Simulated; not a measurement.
# 1T-PdTe2 monolayer: dipole of the cell against applied field, fitted and tested on a withheld row

System: 1T-PdTe2 monolayer, 2 Te and 1 Pd in the cell. Cell as run: a = 3.962, b = 3.962, c = 20.818 Å, angles 90.0, 90.0, 120.0°, 3 atoms. From the study “1T-PdTe2 monolayer in a perpendicular field”.

Method: plane-wave DFT, PBE-D3(BJ), built-in PAW; response to a field along the normal, atoms held. The program's warnings: xc potential rough in thin density. Semilocal functionals give gaps that are too small, and excitons are not included. Spin-orbit coupling is left out, which matters for the bands of elements this heavy.

Results; the value marked ? is withheld:

```tsv
applied field (V/Å)	dipole of the cell (e·Å)
-0.25	-0.1057
-0.03	-0.0127
0	0.0000
0.03	0.0127
0.15	?
0.25	0.1057
```

**Question.** What dipole of the cell should the row at applied field = 0.15 V/Å hold? Fit a suitable law to the other rows.

**Law.** In a weak field the induced dipole is proportional to the field, so the points should lie on a straight line whose intercept is the permanent dipole. In symbols, p = c0 + c1 F, with dipole of the cell in e·Å.

**Fit.** Least squares on 5 rows: the means are 0 for F and 0 for the value; the sums about the means are Sxx = 0.1268 and Sxy = 0.053612. So c1 = Sxy/Sxx = 0.422808 and c0 = 0 − c1 × 0 = 0.

```tsv
applied field (V/Å)	computed	fit	computed − fit
-0.25	-0.1057	-0.10570	0.00000
-0.03	-0.0127	-0.01268	-0.00002
0	0.0000	0.00000	0.00000
0.03	0.0127	0.01268	0.00002
0.25	0.1057	0.10570	0.00000
```

The slope, 0.423 e Å²/V, is the response of the cell; times 14.40 eV Å it is a polarisability volume α of 6.09 Å³. Over the cell's area of 13.59 Å², 4πα/A = 5.63 Å, which in a slab model is d (1 − 1/ε).

**Prediction.** At applied field = 0.15 V/Å the law predicts 0.06342 e·Å. The computed value is 0.0634 e·Å, within one unit of its last digit of the prediction. The row lies between fitted rows, so this is an interpolation. The miss is of the size of the rounding of the printed values.

Measured cost of this study's runs, whether or not they are used above (PBE-D3(BJ), Te2Pd, 3 atoms, k-mesh 12×12×1, cutoff 420 eV), all on 2 threads of Intel Xeon Platinum 8375C at 2.90GHz (Ice Lake), shared host:

| run | runs | wall time |
| --- | --- | --- |
| SCF, bands and DOS | 2 | 24 to 28 s each |
| SCF and bands | 4 | 14 to 19 s each |

[Logs are printed without paths, hosts, clocks, repeated set-up lines and the standing remarks that a program may print on its own settings, such as how far it seeks lower states.]

[Hosts, paths, dates, database ids (printed as entryN), source tags and the programs' standing remarks are cut or masked in the printed files.]

[Maps of the electrostatic potential energy from the program leave out the sawtooth potential of an applied field or a dipole correction, so their vacuum need not be flat; planar profiles and work functions include it.]
